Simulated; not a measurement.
## ZrVC (model structure): optical spectrum from first principles

What colour and refractive index does ZrVC (model structure) have at this level of theory? The structure is a model built here, which may or may not match a known phase. It was built so: All Si replaced by C in the P4/nmm structure of ZrVSi.

Method: DFT, PBE, plane-wave PAW, default files, scalar-relativistic, independent-particle optical response without local fields.

### Step 1. Starting point

The structure is tetragonal, space group P4/nmm (No. 129). Conventional cell: a = 3.430 Å, b = 3.430 Å, c = 6.695 Å, α = 90.00°, β = 90.00°, γ = 90.00°. Nearest to Zr lie 5 C at 2.53 to 2.58 Å. Nearest to V lie 4 C at 2.42 Å and 4 V at 2.43 Å. C has 4 V at 2.42 Å and 5 Zr at 2.53 to 2.58 Å nearest. All Si replaced by C in the P4/nmm structure of ZrVSi. Farther neighbours are not listed.

Structure file:

```cif
data_structure
_symmetry_space_group_name_H-M 'P4/nmm:1'
_symmetry_Int_Tables_number 129
_cell_length_a 3.4299
_cell_length_b 3.4299
_cell_length_c 6.6945
_cell_angle_alpha 90.000
_cell_angle_beta 90.000
_cell_angle_gamma 90.000
_cell_volume 78.75
loop_
_atom_site_label
_atom_site_type_symbol
_atom_site_symmetry_multiplicity
_atom_site_Wyckoff_symbol
_atom_site_fract_x
_atom_site_fract_y
_atom_site_fract_z
_atom_site_occupancy
Zr1 Zr 2 c 0.00000 0.50000 0.36000 1
V1 V 2 a 0.50000 0.50000 0.00000 1
C1 C 2 c 0.00000 0.50000 0.74500 1
```

### Step 2. Relaxation

Spectra hang on bond lengths, so the cell is first brought to its minimum.

This step: DFT, PBE, plane-wave PAW, default files, scalar-relativistic, relaxation.

Input file input.yaml:

```yaml
crystal:
  lattice:
    - [3.42986902, 0.0, 0.0]
    - [0.0, 3.42986902, 0.0]
    - [0.0, 0.0, 6.69451025]
  atoms:
    - { symbol: Zr, position: [0.0, 0.5, 0.36] }
    - { symbol: Zr, position: [0.5, 0.0, 0.64] }
    - { symbol: V, position: [0.5, 0.5, 0.0], spin: 2.0 }
    - { symbol: V, position: [0.0, 0.0, 0.0], spin: 2.0 }
    - { symbol: C, position: [0.0, 0.5, 0.745] }
    - { symbol: C, position: [0.5, 0.0, 0.255] }
magnetization:
  spin_polarized: true
kpoints:
  mp_grid: { grid: [7, 7, 4] }
scf:
  occupations: { method: fermi_dirac, width: 0.05 }
hamiltonian:
  xc: pbe
  pseudopotentials: { kind: paw }
output:
  forces: true
  stress: true
relax:
  f_tol: 0.02
  max_steps: 50
  cell: {}
```

Run with:

```bash
$ dft run input.yaml --threads 2 --pin off --max-ram 5120MiB --backend cpu --events-out ev --progress --plain --runs-dir out
```

Numbers of over 12 decimals in the logs are rounded to 6 here.

The log of the run:

```text
Engine: dft, aarch64-unknown-linux-gnu
Pseudopotentials: kind: paw
Pseudopotential: Zr, paw, valence charge 12, recommended cutoff 420 eV (normal), Zr.paw
Pseudopotential: V, paw, valence charge 13, recommended cutoff 420 eV (normal), V.paw
Pseudopotential: C, paw, valence charge 4, recommended cutoff 420 eV (normal), C.paw
Functional definition: PBE
  parameter kappa = 0.804
  parameter beta = 0.066725
  exchange = pbe_x(kappa = kappa, mu = beta*pi^2/3)
  correlation = pbe_c(beta = beta)
Crystal: 6 atoms, lattice volume = 78.754 Å³
Basis set: ecut = 420 eV, 1531 PW (Γ), exchange–correlation on 48×48×90 points (8 copies of the dense FFT grid, shifted against one another)
Bands: 38, of which v1, the nominal top of the filled ones, is band 29 counted from 1 (28 counted from 0)
Symmetry: 16 space group operations
Space group: P4/nmm (ITA 129), of the structure as read, at distance tolerance 4.3e-5 Å
Magnetic group: BNS 129.411 (UNI 1071), of the structure as read, at distance tolerance 4.3e-5 Å
k-points: 30 of 196
Non-local potential: Zr, projectors of the file, l = 0: 3, l = 1: 2, l = 2: 2, l = 3: 2
Non-local potential: V, projectors of the file, l = 0: 3, l = 1: 2, l = 2: 3, l = 3: 1
Non-local potential: C, projectors of the file, l = 0: 2, l = 1: 2, l = 2: 1
PAW form: soft (Blöchl's): semilocal exchange-correlation on the pseudo side does not see the compensation charge
PAW one-centre angular grid: Zr, 590 points (default); XC on 64 Gauss nodes
PAW one-centre angular grid: V, 590 points (default); XC on 64 Gauss nodes
PAW one-centre angular grid: C, 110 points (default); XC on 64 Gauss nodes
Initial density: superposition of atomic densities (chi_scale 0.1, normalization cell, long waves kept (reshape's long-wave potential 0.25 eV rms))
Starting moments: Σ|m| = 4 μB on 2 of 6 sites
Initial wavefunctions: pseudopotential atomic-orbital guess
Functional: x = pbe(κ = 0.804, μ = 0.219515), c = pbe(β = 0.066725)
SCF iter   1: F=—  HF=-14697.786139 eV  |F-HF|=—  |Δ(HF+E_count)|=         —  Δρ=9.34e-2 (↑9.34e-2 ↓2.23e-2)  dr2=2.21e1  dr2_m=1.40e0  M=2.036 μB ∫|m|=2.440 μB  β_m=0.30  ethr=3.10e-3  ⟨swp⟩=4.4  Hψ=7337  notcnv=0
Mixer restart at iter 1: flushing history
preconditioner: auto → Kerker (q_TF=auto, 2.593 Å⁻¹)  [metal: Δε(μ)=0.006 eV  Ē_g=6.382 eV  σ=0.050 eV  W_gap=0.03  n_scr=20 (ndim 8)  ℏωp=21.3 eV  f_vac=0.000  D(μ)=3.75/eV (n_scr^D=38)]
spin=Collinear: Kerker preconditioning applied to the charge; magnetization (m = ρ↑ − ρ↓) channel mixes plain (no charge-response kernel on spin).
SCF iter   2: F=—  HF=-14694.847915 eV  |F-HF|=—  |Δ(HF+E_count)|=    2.94e0  Δρ=5.23e-2 (↑5.23e-2 ↓1.98e-2)  dr2=5.98e0  dr2_m=7.43e-1  M=1.857 μB ∫|m|=2.246 μB  β_m=0.45  ethr=3.10e-3  ⟨swp⟩=2.8  Hψ=4814  notcnv=0  defer=94
SCF iter   3: F=—  HF=-14694.728337 eV  |F-HF|=—  |Δ(HF+E_count)|=   1.20e-1  Δρ=2.98e-2 (↑1.60e-2 ↓2.98e-2)  dr2=3.37e-1  dr2_m=3.05e-1  M=1.267 μB ∫|m|=1.701 μB  β_m=0.72  ethr=3.10e-3  ⟨swp⟩=2.8  Hψ=3693  notcnv=0  defer=92
SCF iter   4: F=—  HF=-14696.247123 eV  |F-HF|=—  |Δ(HF+E_count)|=    1.52e0  Δρ=1.59e-2 (↑8.39e-3 ↓1.59e-2)  dr2=3.58e-1  dr2_m=9.48e-2  M=0.591 μB ∫|m|=0.965 μB  β_m=0.86  ethr=5.80e-4  ⟨swp⟩=2.9  Hψ=4689  notcnv=0  defer=95
SCF iter   5: F=—  HF=-14696.392562 eV  |F-HF|=—  |Δ(HF+E_count)|=   1.45e-1  Δρ=7.12e-3 (↑7.12e-3 ↓4.53e-3)  dr2=1.56e-2  dr2_m=2.30e-2  M=0.285 μB ∫|m|=0.473 μB  β_m=0.93  ethr=5.80e-4  ⟨swp⟩=2.5  Hψ=3544  notcnv=0  defer=117
SCF iter   6: F=—  HF=-14696.440106 eV  |F-HF|=—  |Δ(HF+E_count)|=         —  Δρ=6.89e-3 (↑6.89e-3 ↓2.12e-3)  dr2=1.06e-1  dr2_m=1.04e-2  M=0.036 μB ∫|m|=0.102 μB  β_m=0.93  ethr=2.69e-5  ⟨swp⟩=2.3  Hψ=3789  notcnv=0  defer=111
Mixer restart at iter 6: flushing history
SCF iter   7: F=—  HF=-14696.435632 eV  |F-HF|=—  |Δ(HF+E_count)|=   4.47e-3  Δρ=3.66e-3 (↑1.86e-3 ↓3.66e-3)  dr2=1.46e-2  dr2_m=1.01e-3  M=0.018 μB ∫|m|=0.045 μB  β_m=0.85  ethr=2.69e-5  ⟨swp⟩=2.7  Hψ=4598  notcnv=0  defer=111
SCF iter   8: F=—  HF=-14696.438352 eV  |F-HF|=—  |Δ(HF+E_count)|=   2.72e-3  Δρ=1.09e-3 (↑1.09e-3 ↓3.54e-4)  dr2=1.94e-3  dr2_m=2.81e-4  M=0.010 μB ∫|m|=0.025 μB  β_m=0.84  ethr=2.51e-5  ⟨swp⟩=2.2  Hψ=4799  notcnv=0  defer=106
SCF iter   9: F=—  HF=-14696.438017 eV  |F-HF|=—  |Δ(HF+E_count)|=   3.35e-4  Δρ=5.42e-4 (↑1.40e-4 ↓5.42e-4)  dr2=2.58e-4  dr2_m=7.16e-5  M=0.005 μB ∫|m|=0.013 μB  β_m=0.92  ethr=3.34e-6  ⟨swp⟩=2.1  Hψ=3102  notcnv=0  defer=104
SCF iter  10: F=—  HF=-14696.438052 eV  |F-HF|=—  |Δ(HF+E_count)|=   3.53e-5  Δρ=2.22e-4 (↑1.25e-4 ↓2.22e-4)  dr2=3.76e-5  dr2_m=1.51e-5  M=0.003 μB ∫|m|=0.006 μB  β_m=0.96  ethr=4.45e-7  ⟨swp⟩=2.1  Hψ=3035  notcnv=0  defer=100
SCF iter  11: F=—  HF=-14696.438054 eV  |F-HF|=—  |Δ(HF+E_count)|=   1.60e-6  Δρ=8.85e-5 (↑8.85e-5 ↓5.76e-5)  dr2=2.54e-5  dr2_m=2.12e-6  M=0.001 μB ∫|m|=0.002 μB  β_m=0.96  ethr=6.48e-8  ⟨swp⟩=2.0  Hψ=3850  notcnv=0  defer=100
SCF iter  12: F=—  HF=-14696.438052 eV  |F-HF|=—  |Δ(HF+E_count)|=   1.66e-6  Δρ=2.85e-5 (↑2.85e-5 ↓2.05e-5)  dr2=1.11e-6  dr2_m=3.56e-7  M=0.000 μB ∫|m|=0.001 μB  β_m=0.98  ethr=4.38e-8  ⟨swp⟩=2.0  Hψ=2630  notcnv=0  defer=100
SCF iter  13: F=—  HF=-14696.438052 eV  |F-HF|=—  |Δ(HF+E_count)|=   4.81e-8  Δρ=5.63e-6 (↑2.39e-6 ↓5.63e-6)  dr2=1.98e-8  dr2_m=9.35e-9  M=0.000 μB ∫|m|=0.000 μB  β_m=0.99  ethr=1.91e-9  ⟨swp⟩=2.0  Hψ=2919  notcnv=0  defer=100
SCF iter  14: F=—  HF=-14696.438052 eV  |F-HF|=—  |Δ(HF+E_count)|=   1.65e-9  Δρ=6.00e-7 (↑6.00e-7 ↓5.16e-7)  dr2=1.94e-10  dr2_m=2.06e-10  M=0.000 μB ∫|m|=0.000 μB  β_m=1.00  ethr=3.41e-11  ⟨swp⟩=2.1  Hψ=3164  notcnv=0  defer=100
SCF iter  15: F=-14696.438052 eV  HF=-14696.438052 eV  |F-HF|=0.00e0  |Δ(HF+E_count)|=  1.82e-11  Δρ=4.14e-8 (↑3.61e-8 ↓4.14e-8)  dr2=3.55e-12  dr2_m=7.18e-13  M=0.000 μB ∫|m|=0.000 μB  ethr=1.00e-12  ⟨swp⟩=1.0  Hψ=5439  notcnv=0
WARN: the starting moments were not kept: the SCF closed with an absolute magnetisation of 2.8e-6 μB, where they sum to 4 μB in size (2 sites). That is at most 0.1 of that sum. Measured as dr2_m measures the in/out step, that magnetisation stands 1.5e-12 eV from none, at or under the dr2_threshold of 1.0e-7 eV: it is no larger than a step whose dr2_m would equal this threshold. The system may hold no moment; this SCF [...]
SCF 1 converged in 15 iterations: F = -14696.438052 eV  dr2 = 3.55e-12
  greatest PAW one-centre occupation: 1.000 electrons in one spin orbital (limit 2), on the V atom at site 3 (counted from 0), in its partial waves of l = 0
[...]
relax step   4: F+E_penalty+E_count = -14696.77268779 eV  Δ(F+E_penalty+E_count) = -5.441e-2 eV  max|allowed force component| = 1.443e-1 eV/Å  Δτ_max = 0.0365 Å  P = -0.388 GPa  Ω = 75.313 Å³  energy of the carried Pulay correction = +3.854e-3 eV  (9 SCF iters, dr2 threshold 6.00e-7 eV, accepted)
[...]
relax step   5: F+E_penalty+E_count = -14696.77599672 eV  Δ(F+E_penalty+E_count) = -3.309e-3 eV  max|allowed force component| = 2.241e-2 eV/Å  Δτ_max = 0.0176 Å  P = +0.162 GPa  Ω = 75.246 Å³  energy of the carried Pulay correction = +3.931e-3 eV  (9 SCF iters, dr2 threshold 6.00e-7 eV, accepted)
[...]
relax step   6: F+E_penalty+E_count = -14696.77605004 eV  Δ(F+E_penalty+E_count) = -5.333e-5 eV  max|allowed force component| = 1.094e-2 eV/Å  Δτ_max = 0.0038 Å  P = -0.084 GPa  Ω = 75.359 Å³  energy of the carried Pulay correction = +3.801e-3 eV  (8 SCF iters, dr2 threshold 2.88e-7 eV, accepted)
[...]
relax step   7: F+E_penalty+E_count = -14696.77610412 eV  Δ(F+E_penalty+E_count) = -5.408e-5 eV  max|allowed force component| = 2.631e-4 eV/Å  Δτ_max = 0.0012 Å  P = +0.001 GPa  Ω = 75.338 Å³  energy of the carried Pulay correction = +3.825e-3 eV  (8 SCF iters, dr2 threshold 9.06e-8 eV, accepted)
[...]
relax step   8: F+E_penalty+E_count = -14696.77303217 eV  Δ(F+E_penalty+E_count) = +3.072e-3 eV  max|allowed force component| = 2.844e-4 eV/Å  Δτ_max = 0.0000 Å  P = -0.046 GPa  Ω = 75.338 Å³  stress off target by 5.73e-2 GPa  SCF on the basis re-selected at this cell (its energy is not comparable with the rows above)  (10 SCF iters)
[...]
relax step   9: F+E_penalty+E_count = -14696.77305405 eV  Δ(F+E_penalty+E_count) = -2.189e-5 eV  max|allowed force component| = 1.454e-4 eV/Å  Δτ_max = 0.0001 Å  P = +0.001 GPa  Ω = 75.322 Å³  energy of the carried Pulay correction = +1.912e-5 eV  (8 SCF iters, dr2 threshold 8.20e-9 eV, accepted)
iter 1 solved again at ethr=5.64e-8 eV; its pass at ethr=3.10e-3 eV (dr2=3.27e-5 eV) is discarded
SCF iter   1: F=—  HF=-14696.773019 eV  |F-HF|=—  |Δ(HF+E_count)|=         —  Δρ=8.48e-7 (↑8.48e-7 ↓8.28e-7)  dr2=1.00e-9  dr2_m=9.15e-13  M=0.000 μB ∫|m|=0.000 μB  β_m=0.65  ethr=5.64e-8  ⟨swp⟩=3.1  Hψ=13098  notcnv=0
eigensolver tolerance schedule: the retry pair's looser diagonalisation over-reported the residual by 32710.03 of it (diagonalisation noise at 1.47 of the residual, at the tolerance the schedule requests for it); recorded, not acted on — ethr = c·dr2/N_el stays at c = 1.0e-1
spin=Collinear: Kerker preconditioning applied to the charge; magnetization (m = ρ↑ − ρ↓) channel mixes plain (no charge-response kernel on spin).
SCF iter   2: F=—  HF=-14696.773021 eV  |F-HF|=—  |Δ(HF+E_count)|=   1.96e-6  Δρ=3.30e-7 (↑3.24e-7 ↓3.30e-7)  dr2=1.76e-10  dr2_m=1.81e-13  M=0.000 μB ∫|m|=0.000 μB  β_m=0.49  ethr=1.72e-12  ⟨swp⟩=3.4  Hψ=5574  notcnv=0
SCF iter   3: F=—  HF=-14696.773021 eV  |F-HF|=—  |Δ(HF+E_count)|=  6.91e-11  Δρ=1.63e-7 (↑1.63e-7 ↓1.63e-7)  dr2=4.25e-11  dr2_m=9.32e-14  M=0.000 μB ∫|m|=0.000 μB  β_m=0.64  ethr=1.00e-12  ⟨swp⟩=1.0  Hψ=2280  notcnv=0
SCF iter   4: F=—  HF=-14696.773021 eV  |F-HF|=—  |Δ(HF+E_count)|=  6.91e-11  Δρ=4.94e-8 (↑4.12e-8 ↓4.94e-8)  dr2=1.19e-11  dr2_m=1.52e-14  M=0.000 μB ∫|m|=0.000 μB  β_m=0.64  ethr=1.00e-12  ⟨swp⟩=1.0  Hψ=2280  notcnv=0
SCF iter   5: F=—  HF=-14696.773021 eV  |F-HF|=—  |Δ(HF+E_count)|=  1.46e-11  Δρ=4.43e-8 (↑3.83e-8 ↓4.43e-8)  dr2=1.34e-11  dr2_m=9.05e-15  M=0.000 μB ∫|m|=0.000 μB  β_m=0.82  ethr=1.00e-12  ⟨swp⟩=1.0  Hψ=2280  notcnv=0
SCF iter   6: F=—  HF=-14696.773021 eV  |F-HF|=—  |Δ(HF+E_count)|=  1.09e-11  Δρ=3.28e-8 (↑2.84e-8 ↓3.28e-8)  dr2=8.37e-12  dr2_m=4.36e-15  M=0.000 μB ∫|m|=0.000 μB  β_m=0.91  ethr=1.00e-12  ⟨swp⟩=1.0  Hψ=2280  notcnv=0
SCF iter   7: F=-14696.773021 eV  HF=-14696.773021 eV  |F-HF|=3.64e-12  |Δ(HF+E_count)|=  3.64e-12  Δρ=8.94e-9 (↑8.94e-9 ↓8.70e-9)  dr2=7.31e-13  dr2_m=2.61e-16  M=0.000 μB ∫|m|=0.000 μB  ethr=1.00e-12  ⟨swp⟩=2.0  Hψ=5520  notcnv=0
the starting moments were not kept: the SCF closed with an absolute magnetisation of 4.2e-8 μB, where they sum to 4 μB in size (2 sites). That is at most 0.1 of that sum. Measured as dr2_m measures the in/out step, that magnetisation stands 3.5e-16 eV from none, at or under the dr2_threshold of 6.0e-11 eV: it is no larger than a step whose dr2_m would equal this threshold.
SCF 10 converged in 7 iterations: F = -14696.773021 eV  dr2 = 7.31e-13
relax step  10: F+E_penalty+E_count = -14696.77302123 eV  Δ(F+E_penalty+E_count) = +3.282e-5 eV  max|allowed force component| = 1.718e-4 eV/Å  Δτ_max = 0.0000 Å  P = +0.001 GPa  Ω = 75.322 Å³  stress off target by 9.23e-4 GPa  SCF on the basis re-selected at this cell (its energy is not comparable with the rows above)  (7 SCF iters)
basis re-selected at this cell: Δ(F+E_penalty+E_count) = +3.282e-5 eV, ΔP = -0.000 GPa vs the last step (what re-selecting the basis moved, of the pressure what is left beyond the Pulay correction that the steps carried, after the strain that the cell walked since its last selection, with what the two solves' SCF thresholds leave and, on support functions, any second-order correction that the steps lacked; it is no m [...]
SCF converged after 7 iterations
Magnetization: 0.0000 μB (29.0000 up, 29.0000 down)
Absolute magnetization: 0.0000 μB (∫|ρ↑−ρ↓|, with the PAW one-centre terms)
Spin contamination: 0.0000 ħ² per cell (⟨S²⟩ above its minimum at these occupations)
Per-site moments (μB) at R_I (Å): [(-1.6263341910808069e-10, 1.035077), (-1.6263352667987372e-10, 1.035077), (1.2024445520809165e-8, 0.940001), (1.2024445535249675e-8, 0.940001), (-4.1889406491646175e-9, 0.940001), (-4.188940624919472e-9, 0.940001)]
Free energy (F): -14696.773021 eV
Harris-Foulkes:  -14696.773021 eV  (|F-HF|=3.64e-12)
Internal energy: -14696.756564 eV  (E = F + TS)
E sigma→0 (E₀):  -14696.764792 eV
Entropy (-TS):   -0.016457 eV (-2.743 meV/atom)
Fermi energy:    16.850077 eV
--- Per-component energies (eV) ---
  E_band       = -345.363450
  E_kinetic    = 1521.391286
  E_local      = -3664.866529  (includes V_loc(G=0)·N_el)
  E_nonlocal   = 119.330699
  E_hartree    = 1543.271804
  E_xc         = -684.278533
  E_vxc        = -837.276233  (∫ρ·V_xc dr)
  E_paw        = -8332.108557  (= ΣΔE_a)
  E_vpaw       = -570.486792  (= ΣTr[D̂ρ^β])
  E_aug_tail   = 0.000530  (compensation charges beyond the density's cutoff)
  E_ewald      = -5199.497264
  E_smearing   = -0.016457  (= −TS)
  E_closure    = 0.000000  (closes the sum)
  Σ components = -14696.773021   (vs F -14696.773021, Δ=0.00e0)
--- Forces (eV/Å), atoms counted from 1 ---
  atom   1  Zr     0.00000000     0.00000000    -0.00017181
  atom   2  Zr     0.00000000     0.00000000     0.00017181
  atom   3  V      0.00000000     0.00000000     0.00000000
  atom   4  V      0.00000000     0.00000000     0.00000000
  atom   5  C     -0.00000000     0.00000000    -0.00004256
  atom   6  C     -0.00000000     0.00000000     0.00004256
  max |Σ_I F_I| component: 1.33e-18 eV/Å
--- Stress (GPa, compression-positive) ---
        0.000923       0.000000       0.000000
        0.000000       0.000923       0.000000
        0.000000       0.000000       0.000394
  P = ⅓ Tr σ = 0.0007 GPa (0.007 kbar)
--- Relaxed structure (8 steps of the walk, 8 accepted, 2 SCFs on fresh bases) ---
  F+E_penalty+E_count = -14696.77302123 eV   max|allowed force component| = 1.718e-4 eV/Å   (the final SCF, on the basis selected at the relaxed cell)
  cell:  # Å, volume = 75.3216 Å³
    - [3.342743, 0, 0.0]
    - [0, 3.342743, 0.0]
    - [0.0, 0.0, 6.740833]
  atoms:
    - { symbol: Zr, position: [0, 0.5, 0.354752] }
    - { symbol: Zr, position: [0.5, 0, 0.645248] }
    - { symbol: V, position: [0.5, 0.5, 0] }
    - { symbol: V, position: [0, 0, 0] }
    - { symbol: C, position: [0, 0.5, 0.770206] }
    - { symbol: C, position: [0.5, 0, 0.229794] }
```

It took 53 s on 2 threads of Arm Neoverse V2, shared host; peak memory 0.47 GiB; 1.7 min of CPU time.

The steps of the relaxation:

| step | energy less that of the first step (eV) | largest force component (eV/Å) | pressure (GPa) | volume (Å³) |
| --- | --- | --- | --- | --- |
| 1 | 0.0000 | 0.9583 | -10.29 | 78.75 |
| 2 | -0.2175 | 1.1497 | 4.28 | 73.76 |
| 3 | -0.2802 | 0.8587 | 4.26 | 73.57 |
| 4 | -0.3346 | 0.1443 | -0.39 | 75.31 |
| 5 | -0.3379 | 0.0224 | 0.16 | 75.25 |
| 6 | -0.3380 | 0.0109 | -0.08 | 75.36 |
| 7 | -0.3381 | 0.0003 | 0.00 | 75.34 |
| 8* | -0.3350 | 0.0003 | -0.05 | 75.34 |
| 9 | -0.3350 | 0.0001 | 0.00 | 75.32 |
| 10* | -0.3350 | 0.0002 | 0.00 | 75.32 |

Relaxation steps marked * repeat the geometry before them on a plane-wave basis chosen anew for their cell, so energy and pressure can jump there.

The run keeps the 16 symmetry operations that it works with, so distortions that break them were not tested.

| conventional cell, symmetrised | before | after | change |
| --- | --- | --- | --- |
| a (Å) | 3.430 | 3.343 | -2.5 % |
| b (Å) | 3.430 | 3.343 | -2.5 % |
| c (Å) | 6.695 | 6.741 | +0.7 % |
| volume (Å³/atom) | 13.13 | 12.55 | -4.4 % |

The atoms that moved most (Å, as changes of fractional coordinates times the final cell):

| atom | dx | dy | dz | length |
| --- | --- | --- | --- | --- |
| C5 | 0.000 | 0.000 | 0.170 | 0.170 |
| C6 | 0.000 | 0.000 | -0.170 | 0.170 |
| Zr2 | 0.000 | 0.000 | 0.035 | 0.035 |
| Zr1 | 0.000 | 0.000 | -0.035 | 0.035 |

Final coordinates:

```xyz
6
Lattice="3.3427 0.0000 0.0000 0.0000 3.3427 0.0000 0.0000 0.0000 6.7408" Properties=species:S:1:pos:R:3 pbc="T T T"
Zr    0.0000    1.6714    2.3913
Zr    1.6714    0.0000    4.3495
V     1.6714    1.6714    0.0000
V     0.0000    0.0000    0.0000
C     0.0000    1.6714    5.1918
C     1.6714    0.0000    1.5490
```

The relaxation ends with a largest force component of 1.7e-4 eV/Å and a pressure of 0.00 GPa. The starting moments have collapsed: the run ends non-magnetic.

[end of part 1 of 2]

[Logs are printed without paths, hosts, clocks, repeated set-up lines and the standing remarks that a program may print on its own settings, such as how far it seeks lower states.]

[Hosts, paths, dates, database ids (printed as entryN), source tags and the programs' standing remarks are cut or masked in the printed files.]
